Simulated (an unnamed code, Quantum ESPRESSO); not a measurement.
# LaSb (invented, zincblende type): band edges in two programs

Aim: do two plane-wave programs agree on the gap, masses and deformation potentials of LaSb (invented, zincblende type)?

Method: DFT PBE, scalar-relativistic, plane waves, GBRV ultrasoft pseudopotentials, in the first sound run; inputs show where later runs differ, in Quantum ESPRESSO 7.5 and the unnamed code.

### Step 1. Starting point

The structure is cubic, space group F-43m (No. 216). Conventional cell: a = 7.279 Å, b = 7.279 Å, c = 7.279 Å, α = 90.00°, β = 90.00°, γ = 90.00°. Nearest to La lie 4 Sb at 3.15 Å. Nearest to Sb lie 4 La at 3.15 Å. Farther neighbours are not listed.

### Step 2. Ground state, Quantum ESPRESSO

The self-consistent density of the unstrained cell, on which its band runs build.

Input file scf.in:

```
 &control
    calculation='scf',
    prefix='x',
    outdir='./tmp',
    pseudo_dir='./pseudo',
    tprnfor=.true.,
    tstress=.true.,
 /
 &system
    ibrav=0,
    nat=2,
    ntyp=2,
    ecutwfc=40.0,
    ecutrho=240.0,
    occupations='fixed',
    nbnd=15,
 /
 &electrons
    conv_thr=1.0d-12,
    mixing_beta=0.7,
    electron_maxstep=100,
 /
ATOMIC_SPECIES
 La    138.9055  La.upf
 Sb    121.7600  Sb.upf
CELL_PARAMETERS angstrom
     0.000000000    3.639672518    3.639672518
     3.639672518    0.000000000    3.639672518
     3.639672518    3.639672518    0.000000000
ATOMIC_POSITIONS crystal
 La     0.000000000   0.000000000   0.000000000
 Sb     0.250000000   0.250000000   0.250000000
K_POINTS automatic
 6 6 6 0 0 0
```

On the command line:

```console
> OMP_NUM_THREADS=1 mpirun -n 4 pw.x -nk 4 -in scf.in > scf.out
```

Log:

```text
Program PWSCF v.7.5

     This program is part of the open-source Quantum ESPRESSO suite
     for quantum simulation of materials; please cite
         "P. Giannozzi et al., J. Phys.:Condens. Matter 21 395502 (2009);
         "P. Giannozzi et al., J. Phys.:Condens. Matter 29 465901 (2017);
         "P. Giannozzi et al., J. Chem. Phys. 152 154105 (2020);
     in publications or presentations arising from this work. More details at

     Message from routine setup:
     using ibrav=0 with symmetry is DISCOURAGED, use correct ibrav instead

     G-vector sticks info
     --------------------
     sticks:   dense  smooth     PW     G-vecs:    dense   smooth      PW
     Sum        1555    1039    313                40821    22219    3647

     Using Slab Decomposition

     bravais-lattice index     =            0
     lattice parameter (alat)  =       9.7269  a.u.
     unit-cell volume          =     650.7490 (a.u.)^3
     number of atoms/cell      =            2
     number of atomic types    =            2
     number of electrons       =        26.00
     number of Kohn-Sham states=           15
     kinetic-energy cutoff     =      40.0000  Ry
     charge density cutoff     =     240.0000  Ry
     scf convergence threshold =      1.0E-12
     mixing beta               =       0.7000
     number of iterations used =            8  plain     mixing
     Exchange-correlation=  SLA  PW   PBX  PBC
                           (   1   4   3   4   0   0   0)

     celldm(1)=   9.726939  celldm(2)=   0.000000  celldm(3)=   0.000000
     celldm(4)=   0.000000  celldm(5)=   0.000000  celldm(6)=   0.000000

     crystal axes: (cart. coord. in units of alat)
               a(1) = (   0.000000   0.707107   0.707107 )
               a(2) = (   0.707107   0.000000   0.707107 )
               a(3) = (   0.707107   0.707107   0.000000 )

     reciprocal axes: (cart. coord. in units 2 pi/alat)
               b(1) = ( -0.707107  0.707107  0.707107 )
               b(2) = (  0.707107 -0.707107  0.707107 )
               b(3) = (  0.707107  0.707107 -0.707107 )

     PseudoPot. # 1 for La read from file:
     ./pseudo/La.upf
     Pseudo is Ultrasoft + core correction, Zval = 11.0
     Using radial grid of  995 points,  8 beta functions with:
                l(1) =   0
                l(2) =   0
                l(3) =   1
                l(4) =   1
                l(5) =   2
                l(6) =   2
                l(7) =   3
                l(8) =   3
     Q(r) pseudized with  8 coefficients,  rinner =    1.700   1.700   1.700
                                                       1.700   1.700   1.700
                                                       1.700

     PseudoPot. # 2 for Sb read from file:
     ./pseudo/Sb.upf
     Pseudo is Ultrasoft + core correction, Zval = 15.0
     Using radial grid of  891 points,  6 beta functions with:
                l(1) =   0
                l(2) =   0
                l(3) =   1
                l(4) =   1
                l(5) =   2
                l(6) =   2
     Q(r) pseudized with  8 coefficients,  rinner =    1.350   1.350   1.350
                                                       1.350   1.350

     atomic species   valence    mass     pseudopotential
     La               11.00   138.90550     La( 1.00)
     Sb               15.00   121.76000     Sb( 1.00)

     24 Sym. Ops. (no inversion) found

   Cartesian axes

     site n.     atom                  positions (alat units)
         1        La     tau(   1) = (   0.0000000   0.0000000   0.0000000  )
         2        Sb     tau(   2) = (   0.3535534   0.3535534   0.3535534  )

     number of k points=    16
                       cart. coord. in units 2pi/alat
        k(    1) = (   0.0000000   0.0000000   0.0000000), wk =   0.0092593
        k(    2) = (   0.1178511   0.1178511  -0.1178511), wk =   0.0740741
        k(    3) = (   0.2357023   0.2357023  -0.2357023), wk =   0.0740741
        k(    4) = (  -0.3535534  -0.3535534   0.3535534), wk =   0.0370370
        k(    5) = (   0.2357023   0.0000000  -0.0000000), wk =   0.0555556
        k(    6) = (   0.3535534   0.1178511  -0.1178511), wk =   0.2222222
        k(    7) = (  -0.2357023  -0.4714045   0.4714045), wk =   0.2222222
        k(    8) = (  -0.1178511  -0.3535534   0.3535534), wk =   0.2222222
        k(    9) = (   0.0000000  -0.2357023   0.2357023), wk =   0.1111111
        k(   10) = (   0.4714045   0.0000000  -0.0000000), wk =   0.0555556
        k(   11) = (  -0.1178511  -0.5892557   0.5892557), wk =   0.2222222
        k(   12) = (  -0.0000000  -0.4714045   0.4714045), wk =   0.1111111
        k(   13) = (  -0.7071068   0.0000000   0.0000000), wk =   0.0277778
        k(   14) = (  -0.2357023  -0.4714045   0.7071068), wk =   0.2222222
        k(   15) = (  -0.1178511  -0.3535534   0.5892557), wk =   0.2222222
        k(   16) = (  -0.7071068   0.2357023   0.0000000), wk =   0.1111111

     Dense  grid:    40821 G-vectors     FFT dimensions: (  48,  48,  48)

     Smooth grid:    22219 G-vectors     FFT dimensions: (  40,  40,  40)

     Check: negative core charge=   -0.000004

     Initial potential from superposition of free atoms

     starting charge      24.9679, renormalised to      26.0000

     negative rho (up, down):  7.470E-02 0.000E+00
     Starting wfcs are   29 randomized atomic wfcs

     per-process dynamical memory:    39.9 Mb

     Self-consistent Calculation

     iteration #  1     ecut=    40.00 Ry     beta= 0.70
     Davidson diagonalization with overlap
     ethr =  1.00E-02,  avg # of iterations =  2.0

     negative rho (up, down):  6.265E-02 0.000E+00

     total energy              =    -287.51685413 Ry
     estimated scf accuracy    <       0.36642999 Ry

     iteration #  2     ecut=    40.00 Ry     beta= 0.70
     Davidson diagonalization with overlap
     ethr =  1.41E-03,  avg # of iterations =  2.0

     negative rho (up, down):  5.837E-02 0.000E+00

     total energy              =    -287.61656336 Ry
     estimated scf accuracy    <       0.04272991 Ry

     iteration #  3     ecut=    40.00 Ry     beta= 0.70
     Davidson diagonalization with overlap
     ethr =  1.64E-04,  avg # of iterations =  7.8

     negative rho (up, down):  5.212E-02 0.000E+00

     total energy              =    -287.62644626 Ry
     estimated scf accuracy    <       0.00586970 Ry

     iteration #  4     ecut=    40.00 Ry     beta= 0.70
     Davidson diagonalization with overlap
     c_bands:  1 eigenvalues not converged
     ethr =  2.26E-05,  avg # of iterations =  9.5

     negative rho (up, down):  5.047E-02 0.000E+00

     total energy              =    -287.62826360 Ry
     estimated scf accuracy    <       0.00077358 Ry

     iteration #  5     ecut=    40.00 Ry     beta= 0.70
     Davidson diagonalization with overlap
     ethr =  2.98E-06,  avg # of iterations =  6.2

     negative rho (up, down):  5.112E-02 0.000E+00

     total energy              =    -287.62836126 Ry
     estimated scf accuracy    <       0.00004622 Ry

     iteration #  6     ecut=    40.00 Ry     beta= 0.70
     Davidson diagonalization with overlap
     ethr =  1.78E-07,  avg # of iterations =  6.8

     negative rho (up, down):  5.109E-02 0.000E+00

     total energy              =    -287.62838840 Ry
     estimated scf accuracy    <       0.00001075 Ry

     iteration #  7     ecut=    40.00 Ry     beta= 0.70
     Davidson diagonalization with overlap
     ethr =  4.14E-08,  avg # of iterations =  4.1

     negative rho (up, down):  5.118E-02 0.000E+00

     total energy              =    -287.62839200 Ry
     estimated scf accuracy    <       0.00000063 Ry

     iteration #  8     ecut=    40.00 Ry     beta= 0.70
     Davidson diagonalization with overlap
     ethr =  2.41E-09,  avg # of iterations =  4.0

     negative rho (up, down):  5.119E-02 0.000E+00

     total energy              =    -287.62839226 Ry
     estimated scf accuracy    <       0.00000002 Ry

     iteration #  9     ecut=    40.00 Ry     beta= 0.70
     Davidson diagonalization with overlap
     ethr =  7.36E-11,  avg # of iterations =  5.6

     negative rho (up, down):  5.119E-02 0.000E+00

     total energy              =    -287.62839228 Ry
     estimated scf accuracy    <          6.6E-09 Ry

     iteration # 10     ecut=    40.00 Ry     beta= 0.70
     Davidson diagonalization with overlap
     ethr =  2.56E-11,  avg # of iterations =  3.9

     negative rho (up, down):  5.119E-02 0.000E+00

     total energy              =    -287.62839228 Ry
     estimated scf accuracy    <          3.5E-11 Ry

     iteration # 11     ecut=    40.00 Ry     beta= 0.70
     Davidson diagonalization with overlap
     ethr =  1.34E-13,  avg # of iterations =  7.4

     negative rho (up, down):  5.119E-02 0.000E+00

     total energy              =    -287.62839228 Ry
     estimated scf accuracy    <          1.5E-11 Ry

     iteration # 12     ecut=    40.00 Ry     beta= 0.70
     Davidson diagonalization with overlap
     ethr =  1.00E-13,  avg # of iterations =  3.1

     negative rho (up, down):  5.119E-02 0.000E+00

     End of self-consistent calculation

          k = 0.0000 0.0000 0.0000 (  2733 PWs)   bands (ev):

   -27.0885 -21.4201 -21.4201 -21.4201 -21.4035 -21.4035 -10.6952 -10.6952
   -10.6952  -2.2620   4.6224   4.6224   4.6224   7.2166   8.0128

          k = 0.1179 0.1179-0.1179 (  2770 PWs)   bands (ev):

   -27.0879 -21.4199 -21.4199 -21.4187 -21.4035 -21.4035 -10.7270 -10.6994
   -10.6994  -2.1525   4.4191   4.7092   4.7092   7.4917   7.7676

          k = 0.2357 0.2357-0.2357 (  2785 PWs)   bands (ev):

   -27.0867 -21.4196 -21.4196 -21.4159 -21.4035 -21.4035 -10.7892 -10.7078
   -10.7078  -1.9368   4.2817   4.8649   4.8649   7.7239   7.7247

          k =-0.3536-0.3536 0.3536 (  2788 PWs)   bands (ev):

   -27.0861 -21.4194 -21.4194 -21.4145 -21.4035 -21.4035 -10.8197 -10.7120
   -10.7120  -1.8316   4.3329   4.9293   4.9293   7.6605   7.7607

          k = 0.2357 0.0000-0.0000 (  2754 PWs)   bands (ev):

   -27.0877 -21.4197 -21.4197 -21.4185 -21.4035 -21.4034 -10.7287 -10.7053
   -10.7053  -2.1156   4.2882   4.7895   4.7895   7.4526   7.6028

          k = 0.3536 0.1179-0.1179 (  2790 PWs)   bands (ev):

   -27.0867 -21.4194 -21.4194 -21.4162 -21.4036 -21.4033 -10.7754 -10.7151
   -10.7145  -1.9345   4.1626   4.9133   4.9715   7.3299   7.8091

          k =-0.2357-0.4714 0.4714 (  2792 PWs)   bands (ev):

   -27.0859 -21.4192 -21.4192 -21.4143 -21.4035 -21.4034 -10.8120 -10.7271
   -10.7178  -1.7928   4.3403   4.8656   5.0592   7.4256   7.7355

          k =-0.1179-0.3536 0.3536 (  2779 PWs)   bands (ev):

   -27.0861 -21.4194 -21.4192 -21.4147 -21.4035 -21.4035 -10.8025 -10.7296
   -10.7120  -1.8282   4.3837   4.7975   4.9869   7.5667   7.6466

          k = 0.0000-0.2357 0.2357 (  2790 PWs)   bands (ev):

   -27.0871 -21.4197 -21.4195 -21.4170 -21.4035 -21.4034 -10.7597 -10.7163
   -10.7028  -2.0071   4.2911   4.8153   4.8156   7.5875   7.6362

          k = 0.4714 0.0000-0.0000 (  2798 PWs)   bands (ev):

   -27.0861 -21.4190 -21.4190 -21.4152 -21.4037 -21.4032 -10.7934 -10.7253
   -10.7253  -1.8252   3.9405   5.2191   5.2191   6.9571   7.8206

          k =-0.1179-0.5893 0.5893 (  2784 PWs)   bands (ev):

   -27.0855 -21.4189 -21.4188 -21.4138 -21.4037 -21.4032 -10.8136 -10.7397
   -10.7294  -1.7184   4.0343   5.2416   5.3517   6.9799   7.7308

          k =-0.0000-0.4714 0.4714 (  2774 PWs)   bands (ev):

   -27.0855 -21.4190 -21.4189 -21.4135 -21.4036 -21.4034 -10.8084 -10.7518
   -10.7228  -1.7191   4.4008   4.8491   5.2253   7.0410   7.7134

          k =-0.7071 0.0000 0.0000 (  2778 PWs)   bands (ev):

   -27.0853 -21.4187 -21.4187 -21.4135 -21.4038 -21.4032 -10.8248 -10.7352
   -10.7352  -1.6826   3.8621   5.5202   5.5202   6.9193   7.7105

          k =-0.2357-0.4714 0.7071 (  2781 PWs)   bands (ev):

   -27.0859 -21.4192 -21.4190 -21.4145 -21.4036 -21.4033 -10.7994 -10.7370
   -10.7207  -1.7903   4.2157   4.8947   5.2025   7.2408   7.6879

          k =-0.1179-0.3536 0.5893 (  2778 PWs)   bands (ev):

   -27.0855 -21.4191 -21.4189 -21.4135 -21.4036 -21.4034 -10.8098 -10.7467
   -10.7265  -1.7191   4.5184   4.6307   5.3373   7.0552   7.7094

          k =-0.7071 0.2357 0.0000 (  2770 PWs)   bands (ev):

   -27.0853 -21.4189 -21.4187 -21.4133 -21.4037 -21.4033 -10.8148 -10.7454
   -10.7355  -1.6826   4.1907   4.9970   5.5356   6.8659   7.7011

     highest occupied, lowest unoccupied level (ev):     5.5356    6.8659

!    total energy              =    -287.62839228 Ry
     estimated scf accuracy    <          4.6E-13 Ry

     The total energy is the sum of the following terms:
     one-electron contribution =    -138.45070236 Ry
     hartree contribution      =      78.63683684 Ry
     xc contribution           =     -93.25467004 Ry
     ewald contribution        =    -134.55985672 Ry

     convergence has been achieved in  12 iterations

     negative rho (up, down):  5.119E-02 0.000E+00

     Forces acting on atoms (cartesian axes, Ry/au):

     atom    1 type  1   force =     0.00000000    0.00000000   -0.00000000
     atom    2 type  2   force =    -0.00000000   -0.00000000    0.00000000

     Total force =     0.000000     Total SCF correction =     0.000000

     Computing stress (Cartesian axis) and pressure

     negative rho (up, down):  5.119E-02 0.000E+00
          total   stress  (Ry/bohr**3)                   (kbar)     P=        0.31
   0.00000211  -0.00000000  -0.00000000            0.31       -0.00       -0.00
  -0.00000000   0.00000211  -0.00000000           -0.00        0.31       -0.00
  -0.00000000  -0.00000000   0.00000211           -0.00       -0.00        0.31

     Writing all to output data dir ./tmp/x.save/ :
     XML data file, charge density, pseudopotentials, collected wavefunctions

   JOB DONE.
```

Wall time 10 s (4 MPI ranks of AMD EPYC 7R13 (Zen 3), shared host); peak memory 0.19 GiB; 41 s of CPU time.

Numbers from this step:

| Item | Value |
| --- | --- |
| free energy | -3913.3836 eV |
| energy per atom | -1956.6918 eV |
| volume per atom | 48.22 Å³ |
| pressure | 0.031 GPa |
| gap on the ground-state mesh | 1.330 eV |

At this level the gap is 1.33 eV on the k-mesh of the self-consistent run, which can miss the band edges.

(Continued in part 2 of 5.)

[Launcher and loader lines and one remark on files are left out of these logs.]

[Logs are printed without paths, hosts, clocks, repeated set-up lines and the standing remarks that a program may print on its own settings, such as how far it seeks lower states.]

[Hosts, paths, dates, database ids (printed as entryN), source tags and the programs' standing remarks are cut or masked in the printed files.]
